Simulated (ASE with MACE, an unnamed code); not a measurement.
**Ti in place of W at several sites of Σ3 (112)[1-10] symmetric tilt boundary in W (64 atoms)**

At which site of Σ3 (112)[1-10] symmetric tilt boundary in W (64 atoms) does Ti in place of W cost least, and what about the site decides it?

Program: the unnamed code. Level of theory: Kohn-Sham DFT, PBE, PAW (set soft_2), plane waves. Results are calculated unless marked as measured.

## 1. The structure

The cell holds 64 atoms: 64 W. Its edges and angles: a = 5.517 Å, b = 9.009 Å, c = 21.006 Å, α = 90.0°, β = 90.0°, γ = 90.0°. It derives from W. Two grains of W, one the mirror image of the other in the boundary plane, two boundaries a cell; of 6 trial joints (lateral shifts, openings, close atoms taken out) the lowest after a short relaxation with the MACE-MP-0b2 potential was kept (shift [0, 0] of the surface cell, opening 0.00 Å, one of each pair under 1.66 Å removed), then its atoms and the cell's length along the normal were relaxed with that potential. Lattice constants are starting values near those of PBE. Regions: lower grain, 36 atoms (36 W); upper grain, 28 atoms (28 W).

What the set-up can't give: The cell is under 6 Å thick along one periodic direction, so every atom has periodic images of itself close by, which move with it and show among its neighbours and in g(r). Spin–orbit coupling is left out, which matters for the levels of the heavy elements.

## 2. Single point at the start

The forces at the start show how far the geometry lies from a minimum of this functional.

input.yaml reads:

```yaml
crystal:
  lattice:
    - [5.51658, 0.0, 0.0]
    - [0.0, 9.00854, 0.0]
    - [0.0, 0.0, 21.00585]
  atoms:
    - { symbol: W, position: [0.3489, 0.25, 2.0e-05] }
    - { symbol: W, position: [0.17134, 0.0, 0.06372] }
    - { symbol: W, position: [0.00333, 0.25, 0.12378] }
    - { symbol: W, position: [0.33195, 0.0, 0.18816] }
    - { symbol: W, position: [0.16664, 0.25, 0.24999] }
    - { symbol: W, position: [0.00143, 0.0, 0.3118] }
    - { symbol: W, position: [0.33001, 0.25, 0.37622] }
    - { symbol: W, position: [0.16208, 0.0, 0.43626] }
    - { symbol: W, position: [0.98451, 0.25, 0.49999] }
    - { symbol: W, position: [0.17127, 0.0, 0.93628] }
    - { symbol: W, position: [0.00334, 0.25, 0.87626] }
    - { symbol: W, position: [0.33188, 0.0, 0.81186] }
    - { symbol: W, position: [0.16662, 0.25, 0.75004] }
    - { symbol: W, position: [0.00138, 0.0, 0.68821] }
    - { symbol: W, position: [0.32997, 0.25, 0.62381] }
    - { symbol: W, position: [0.16203, 0.0, 0.56375] }
    - { symbol: W, position: [0.3489, 0.75, 2.0e-05] }
    - { symbol: W, position: [0.17134, 0.5, 0.06372] }
    - { symbol: W, position: [0.00333, 0.75, 0.12378] }
    - { symbol: W, position: [0.33195, 0.5, 0.18816] }
    - { symbol: W, position: [0.16664, 0.75, 0.24999] }
    - { symbol: W, position: [0.00143, 0.5, 0.3118] }
    - { symbol: W, position: [0.33001, 0.75, 0.37622] }
    - { symbol: W, position: [0.16208, 0.5, 0.43626] }
    - { symbol: W, position: [0.98451, 0.75, 0.49999] }
    - { symbol: W, position: [0.17127, 0.5, 0.93628] }
    - { symbol: W, position: [0.00334, 0.75, 0.87626] }
    - { symbol: W, position: [0.33188, 0.5, 0.81186] }
    - { symbol: W, position: [0.16662, 0.75, 0.75004] }
    - { symbol: W, position: [0.00138, 0.5, 0.68821] }
    - { symbol: W, position: [0.32997, 0.75, 0.62381] }
    - { symbol: W, position: [0.16203, 0.5, 0.56375] }
    - { symbol: W, position: [0.8489, 0.25, 2.0e-05] }
    - { symbol: W, position: [0.67134, 0.0, 0.06372] }
    - { symbol: W, position: [0.50333, 0.25, 0.12378] }
    - { symbol: W, position: [0.83195, 0.0, 0.18816] }
    - { symbol: W, position: [0.66664, 0.25, 0.24999] }
    - { symbol: W, position: [0.50143, 0.0, 0.3118] }
    - { symbol: W, position: [0.83001, 0.25, 0.37622] }
    - { symbol: W, position: [0.66208, 0.0, 0.43626] }
    - { symbol: W, position: [0.4845, 0.25, 0.49999] }
    - { symbol: W, position: [0.67127, 0.0, 0.93628] }
    - { symbol: W, position: [0.50334, 0.25, 0.87626] }
    - { symbol: W, position: [0.83188, 0.0, 0.81186] }
    - { symbol: W, position: [0.66662, 0.25, 0.75004] }
    - { symbol: W, position: [0.50138, 0.0, 0.68821] }
    - { symbol: W, position: [0.82997, 0.25, 0.62381] }
    - { symbol: W, position: [0.66203, 0.0, 0.56375] }
    - { symbol: W, position: [0.8489, 0.75, 2.0e-05] }
    - { symbol: W, position: [0.67134, 0.5, 0.06372] }
    - { symbol: W, position: [0.50333, 0.75, 0.12378] }
    - { symbol: W, position: [0.83195, 0.5, 0.18816] }
    - { symbol: W, position: [0.66664, 0.75, 0.24999] }
    - { symbol: W, position: [0.50143, 0.5, 0.3118] }
    - { symbol: W, position: [0.83001, 0.75, 0.37622] }
    - { symbol: W, position: [0.66208, 0.5, 0.43626] }
    - { symbol: W, position: [0.48451, 0.75, 0.49999] }
    - { symbol: W, position: [0.67127, 0.5, 0.93628] }
    - { symbol: W, position: [0.50334, 0.75, 0.87626] }
    - { symbol: W, position: [0.83188, 0.5, 0.81186] }
    - { symbol: W, position: [0.66662, 0.75, 0.75004] }
    - { symbol: W, position: [0.50138, 0.5, 0.68821] }
    - { symbol: W, position: [0.82997, 0.75, 0.62381] }
    - { symbol: W, position: [0.66203, 0.5, 0.56375] }
kpoints:
  mp_grid: { grid: [3, 2, 1] }
hamiltonian:
  xc: pbe
scf:
  occupations: { method: fermi_dirac, width: 0.1 }
output:
  forces: true
```

Run with:

```bash
> dft run input.yaml --threads 6 --pin off --max-ram 102400MiB --backend cuda --events-out ev --progress --plain --runs-dir out
```

Numbers of over 12 decimals in the logs are rounded to 6 here.

Log:

```text
Warning: the atoms were moved onto the symmetric positions of the space group found under crystal.symmetry.tolerance 1.0e-5 (fractional; no operation is sought that the atoms, as they stand in a round, miss by more than twice it, and no atom is moved by as much as it), and the run uses the moved positions. [...]
[...]
Pseudopotentials: kind: paw
Pseudopotential: W, paw, valence charge 14, recommended cutoff 420 eV (normal), W.paw
[... 5 lines on functional and potentials left out ...]
device memory: the entry about to start is reckoned to put 17.9 GiB on a device that reports 78.6 GiB free
GPU FFT provider: cuFFT
GPU libraries: cuBLAS 13.8.2, cuFFT 12.4.0, cuSOLVER 12.3.4
Crystal: 64 atoms, lattice volume = 1043.914 Å³
Basis set: ecut = 420 eV, 20375 PW (Γ), exchange–correlation on 80×128×288 points (8 copies of the dense FFT grid, shifted against one another)
Bands: 538, of which v1, the nominal top of the filled ones, is band 448 counted from 1 (447 counted from 0)
Symmetry: 8 space group operations
Space group: Pm (ITA 6), of the structure as read, at distance tolerance 1.0e-4 Å
k-points: 4 of 6 (time reversal used)
[... 3 lines on functional and potentials left out ...]
Initial density: superposition of atomic densities (neutral atoms: chi_scale 0, normalization atom), corrected by the library's trained network
Initial wavefunctions: pseudopotential atomic-orbital guess
GPU buffer pool allocated for 368640 grid points (all kernels)
GPU transforms: local potential and band sums: pruned to the plane-wave sphere, on 40×64×144
[...]
SCF iter   1: F=—  HF=-664625.334853 eV  |F-HF|=—  |Δ(HF+E_count)|=         —  Δρ=4.53e-3  dr2=1.03e0  ethr=1.77e-3  ⟨swp⟩=4.0  Hψ=7894  notcnv=0
preconditioner: auto → Kerker (q_TF=auto, 2.660 Å⁻¹)  [metal: Δε(μ)=0.044 eV  Ē_g=4.962 eV  σ=0.100 eV  W_gap=0.11  n_scr=322 (ndim 8)  ℏωp=22.5 eV  f_vac=0.000  D(μ)=29.30/eV (n_scr^D=190)]
[...]
SCF iter   6: F=—  HF=-664625.264026 eV  |F-HF|=—  |Δ(HF+E_count)|=   4.93e-3  Δρ=4.19e-6  dr2=1.74e-7  ethr=1.14e-9  ⟨swp⟩=2.0  Hψ=2978  notcnv=0
SCF iter   7: F=-664625.264026 eV  HF=-664625.264026 eV  |F-HF|=2.44e-9  |Δ(HF+E_count)|=   6.05e-9  Δρ=6.32e-7  dr2=4.71e-9  ethr=1.12e-11  ⟨swp⟩=4.0  Hψ=6267  notcnv=0
SCF 1 converged in 7 iterations: F = -664625.264026 eV  dr2 = 4.71e-9
[...]
SCF converged after 7 iterations
Free energy (F): -664625.264026 eV
Harris-Foulkes:  -664625.264026 eV  (|F-HF|=2.44e-9)
Internal energy: -664624.282616 eV  (E = F + TS)
E sigma→0 (E₀):  -664624.773321 eV
Entropy (-TS):   -0.981410 eV (-15.335 meV/atom)
Fermi energy:    21.786121 eV
--- Per-component energies (eV) ---
[...]
Σ components = -664625.264026   (vs F -664625.264026, Δ=0.00e0)
--- Forces (eV/Å), atoms counted from 1 ---
  atom   1  W     -0.22715532     0.00000000    -0.00157215
  atom   2  W      0.01239662    -0.00000000     0.72224575
  atom   3  W     -0.00014444    -0.00000000     0.68537517
  atom   4  W      0.16030368     0.00000000    -0.16189584
[...]
atom  64  W     -0.01240158    -0.00000000     0.71326281
  max |Σ_I F_I| component: 2.15e-6 eV/Å
```

Wall time 5 s (1 × NVIDIA H100 80GB HBM3 with 6 threads of AMD EPYC 7R13 (Zen 3), shared host); peak memory 1.2 GiB.

The column dr2 measures how far the density is from self-consistency, as an energy; F and HF (Harris–Foulkes) agree once it is small.

That memory is the host's; the program planned 17.9 GiB on the GPU.

The program notes that positions were snapped to a detected symmetry.

The r.m.s. force at the start is 0.30 eV/Å.

## 3. Relaxation

With the cell held, the atoms are moved downhill towards a nearby minimum.

input.yaml reads:

```yaml
crystal:
  lattice:
    - [5.51658, 0.0, 0.0]
    - [0.0, 9.00854, 0.0]
    - [0.0, 0.0, 21.00585]
  atoms:
    [... the 64 atom lines of step 2 ...]
kpoints:
  mp_grid: { grid: [3, 2, 1] }
hamiltonian:
  xc: pbe
scf:
  occupations: { method: fermi_dirac, width: 0.1 }
output:
  forces: true
relax:
  f_tol: 0.05
  max_steps: 150
```

Log:

```text
[...]
GPU FFT provider: cuFFT
GPU libraries: cuBLAS 13.8.2, cuFFT 12.4.0, cuSOLVER 12.3.4
Crystal: 64 atoms, lattice volume = 1043.914 Å³
Basis set: ecut = 420 eV, 20375 PW (Γ), exchange–correlation on 80×128×288 points (8 copies of the dense FFT grid, shifted against one another)
Bands: 538, of which v1, the nominal top of the filled ones, is band 448 counted from 1 (447 counted from 0)
Symmetry: 8 space group operations
[...]
k-points: 4 of 6 (time reversal used)
[...]
GPU buffer pool allocated for 368640 grid points (all kernels)
[...]
SCF iter   1: F=—  HF=-664625.334853 eV  |F-HF|=—  |Δ(HF+E_count)|=         —  Δρ=4.53e-3  dr2=1.03e0  ethr=1.77e-3  ⟨swp⟩=4.0  Hψ=7894  notcnv=0
[...]
SCF iter   6: F=-664625.264026 eV  HF=-664625.264026 eV  |F-HF|=7.08e-8  |Δ(HF+E_count)|=   1.29e-6  Δρ=4.19e-6  dr2=1.77e-7  ethr=1.15e-9  ⟨swp⟩=1.0  Hψ=5146  notcnv=0
SCF 1 converged in 6 iterations: F = -664625.264026 eV  dr2 = 1.77e-7
[...]
relax step   1: F+E_penalty+E_count = -664625.26402586 eV  Δ(F+E_penalty+E_count) = +0.000e0 eV  max|allowed force component| = 7.222e-1 eV/Å  Δτ_max = 0.0000 Å  (6 SCF iters, dr2 threshold 6.25e-5 eV, accepted)
[...]
relax step   2: F+E_penalty+E_count = -664623.13820263 eV  Δ(F+E_penalty+E_count) = +2.126e0 eV  max|allowed force component| = 1.654e0 eV/Å  Δτ_max = 0.1773 Å  (6 SCF iters, dr2 threshold 3.26e-5 eV, rejected (line search))
[...]
relax step   3: F+E_penalty+E_count = -664625.78982609 eV  Δ(F+E_penalty+E_count) = -5.258e-1 eV  max|allowed force component| = 2.408e-2 eV/Å  Δτ_max = 0.0539 Å  (7 SCF iters, accepted)
SCF converged after 7 iterations
Free energy (F): -664625.789826 eV
[...]
Internal energy: -664624.838518 eV  (E = F + TS)
E sigma→0 (E₀):  -664625.314172 eV
Entropy (-TS):   -0.951308 eV (-14.864 meV/atom)
Fermi energy:    21.798732 eV
[...]
--- Forces (eV/Å), atoms counted from 1 ---
  atom   1  W      0.02355576    -0.00000000    -0.00001171
  atom   2  W     -0.01241718     0.00000000     0.02012689
  atom   3  W     -0.01109171    -0.00000000     0.00847053
  atom   4  W     -0.02207074     0.00000000    -0.02185821
  atom   5  W     -0.00046622    -0.00000000    -0.00036642
  atom   6  W      0.02334310     0.00000000     0.02345576
  atom   7  W      0.01008494     0.00000000    -0.00921738
  atom   8  W      0.01258994     0.00000000    -0.01977856
  atom   9  W     -0.02407946    -0.00000000    -0.00031562
  atom  10  W     -0.01257639     0.00000000    -0.01985521
  atom  11  W     -0.00947845     0.00000000    -0.00894177
  atom  12  W     -0.02403852     0.00000000     0.02323607
  atom  13  W      0.00120191     0.00000000    -0.00120257
  atom  14  W      0.02149676     0.00000000    -0.02223387
[...]
atom  63  W      0.01185117     0.00000000     0.00738505
  atom  64  W      0.01209479     0.00000000     0.02110699
  max |Σ_I F_I| component: 1.24e-6 eV/Å
--- Relaxed structure (3 steps of the walk, 2 accepted, 0 SCFs on fresh bases) ---
  F+E_penalty+E_count = -664625.78982609 eV   max|allowed force component| = 2.408e-2 eV/Å
  atoms:
    - { symbol: W, position: [0.339123, 0.250000, 9.867166711995981e-6] }
    - { symbol: W, position: [0.168358, 0.0, 0.065488] }
    - { symbol: W, position: [0.00224778, 0.250000, 0.126078] }
    - { symbol: W, position: [0.333729, 0.0, 0.188441] }
[...]
- { symbol: W, position: [0.664987, 0.500000, 0.565488] }
```

Run time: 5.9 s. Hardware: 1 × NVIDIA H100 80GB HBM3 with 6 threads; peak memory 1.3 GiB.

That memory is the host's; the program planned 17.9 GiB on the GPU.

The relaxation converged after 3 steps, 0.526 eV below its start, with a largest force component of 0.024 eV/Å.

## 4. Single point at the relaxed geometry

One more single point at the end of the walk gives the fuller output and checks the residual forces.

input.yaml reads:

```yaml
crystal:
  lattice:
    - [5.51658, 0.0, 0.0]
    - [0.0, 9.00854, 0.0]
    - [0.0, 0.0, 21.00585]
  atoms:
    - { symbol: W, position: [0.33912, 0.25, 1.0e-05] }
    - { symbol: W, position: [0.16836, 0.0, 0.06549] }
    - { symbol: W, position: [0.00225, 0.25, 0.12608] }
    - { symbol: W, position: [0.33373, 0.0, 0.18844] }
    - { symbol: W, position: [0.16669, 0.25, 0.25001] }
    - { symbol: W, position: [0.99963, 0.0, 0.31157] }
    [... 52 atom lines left out ...]
    - { symbol: W, position: [0.50219, 0.75, 0.87394] }
    - { symbol: W, position: [0.83371, 0.5, 0.81157] }
    - { symbol: W, position: [0.66663, 0.75, 0.75002] }
    - { symbol: W, position: [0.49961, 0.5, 0.68845] }
    - { symbol: W, position: [0.83108, 0.75, 0.62608] }
    - { symbol: W, position: [0.66499, 0.5, 0.56549] }
kpoints:
  mp_grid: { grid: [3, 2, 1] }
hamiltonian:
  xc: pbe
scf:
  occupations: { method: fermi_dirac, width: 0.1 }
output:
  forces: true
  stress: true
  populations: true
  dos:
    method: { smearing: { sigma: 0.08 } }
    de: 0.1
    projected:
      site_lists:
        W: [W]
        lower_grain: [0, 1, 2, 3, 4, 5, 6, 7, 8, 16, 17, 18, 19, 20, 21, 22, 23, 24, 32, 33, 34, 35, 36, 37, 38, 39, 40, 48, 49, 50, 51, 52, 53, 54, 55, 56]
        upper_grain: [9, 10, 11, 12, 13, 14, 15, 25, 26, 27, 28, 29, 30, 31, 41, 42, 43, 44, 45, 46, 47, 57, 58, 59, 60, 61, 62, 63]
  eigenvalues: true
  write_density: true
  write_potential: true
  volumetric_format: npy
```

Log:

```text
[...]
GPU FFT provider: cuFFT
GPU libraries: cuBLAS 13.8.2, cuFFT 12.4.0, cuSOLVER 12.3.4
Crystal: 64 atoms, lattice volume = 1043.914 Å³
Basis set: ecut = 420 eV, 20375 PW (Γ), exchange–correlation on 80×128×288 points (8 copies of the dense FFT grid, shifted against one another)
Bands: 538, of which v1, the nominal top of the filled ones, is band 448 counted from 1 (447 counted from 0)
Symmetry: 16 space group operations
[...]
k-points: 4 of 6
[...]
GPU buffer pool allocated for 368640 grid points (all kernels)
[...]
SCF iter   1: F=—  HF=-664625.822682 eV  |F-HF|=—  |Δ(HF+E_count)|=         —  Δρ=3.74e-3  dr2=3.66e-1  ethr=1.77e-3  ⟨swp⟩=4.0  Hψ=7875  notcnv=0
[...]
SCF iter   7: F=-664625.789819 eV  HF=-664625.789819 eV  |F-HF|=3.49e-9  |Δ(HF+E_count)|=   1.63e-8  Δρ=5.39e-7  dr2=5.07e-9  ethr=1.12e-11  ⟨swp⟩=11.5  Hψ=17320  notcnv=0
SCF 1 converged in 7 iterations: F = -664625.789819 eV  dr2 = 5.07e-9
[...]
SCF converged after 7 iterations
Free energy (F): -664625.789819 eV
[...]
Internal energy: -664624.838508 eV  (E = F + TS)
E sigma→0 (E₀):  -664625.314164 eV
Entropy (-TS):   -0.951310 eV (-14.864 meV/atom)
Fermi energy:    21.798732 eV
[...]
--- Forces (eV/Å), atoms counted from 1 ---
  atom   1  W      0.02384031    -0.00000000     0.00009687
  atom   2  W     -0.01232065    -0.00000000     0.02006236
  atom   3  W     -0.01147258     0.00000000     0.00885532
  atom   4  W     -0.02176955     0.00000000    -0.02215859
  atom   5  W     -0.00079513     0.00000000    -0.00212015
  atom   6  W      0.02358298    -0.00000000     0.02415832
  atom   7  W      0.00985249    -0.00000000    -0.00821422
  atom   8  W      0.01248972     0.00000000    -0.02067991
  atom   9  W     -0.02384031    -0.00000000     0.00009687
  atom  10  W     -0.01248972     0.00000000    -0.02067991
  atom  11  W     -0.00985249    -0.00000000    -0.00821422
  atom  12  W     -0.02358298     0.00000000     0.02415832
  atom  13  W      0.00079513     0.00000000    -0.00212015
  atom  14  W      0.02176955     0.00000000    -0.02215859
[...]
atom  63  W      0.01147258    -0.00000000     0.00885532
  atom  64  W      0.01232065     0.00000000     0.02006236
  max |Σ_I F_I| component: 1.25e-8 eV/Å
--- Stress (GPa, compression-positive) ---
       -3.471540      -0.000000       0.000000
        0.000000      -2.439666       0.000000
        0.000000       0.000000      -0.166350
  P = ⅓ Tr σ = -2.0259 GPa (-20.259 kbar)
--- Band table (eV) ---
[...]
--- Löwdin populations: 64 sites ---
  site symbol       q [e]
     0      W     13.8438
     1      W     13.8823
     2      W     13.8573
[...]
63      W     13.8823
  spilling = 0.009994 (of n_electrons = 896.000000)
```

The job ended after 6 s (1 × NVIDIA H100 80GB HBM3 with 6 threads; peak memory 2 GiB).

That memory is the host's; the program planned 20.1 GiB on the GPU.

The run gave:

* free energy: -664625.7898 eV
* free energy per atom: -10384.7780 eV/atom
* SCF cycles: 7
* pressure: -2.026 GPa
* r.m.s. force component: 0.01321 eV/Å
* longest force: 0.03376 eV/Å
* Fermi energy: 21.8 eV
* levels partly filled by over 2 per cent: 44
* spilling of the projection: 0.009994

(Part 1 of 2 ends here.)

[Logs are printed without paths, hosts, clocks, repeated set-up lines and the standing remarks that a program may print on its own settings, such as how far it seeks lower states.]

[Hosts, paths, dates, database ids (printed as entryN), source tags and the programs' standing remarks are cut or masked in the printed files.]
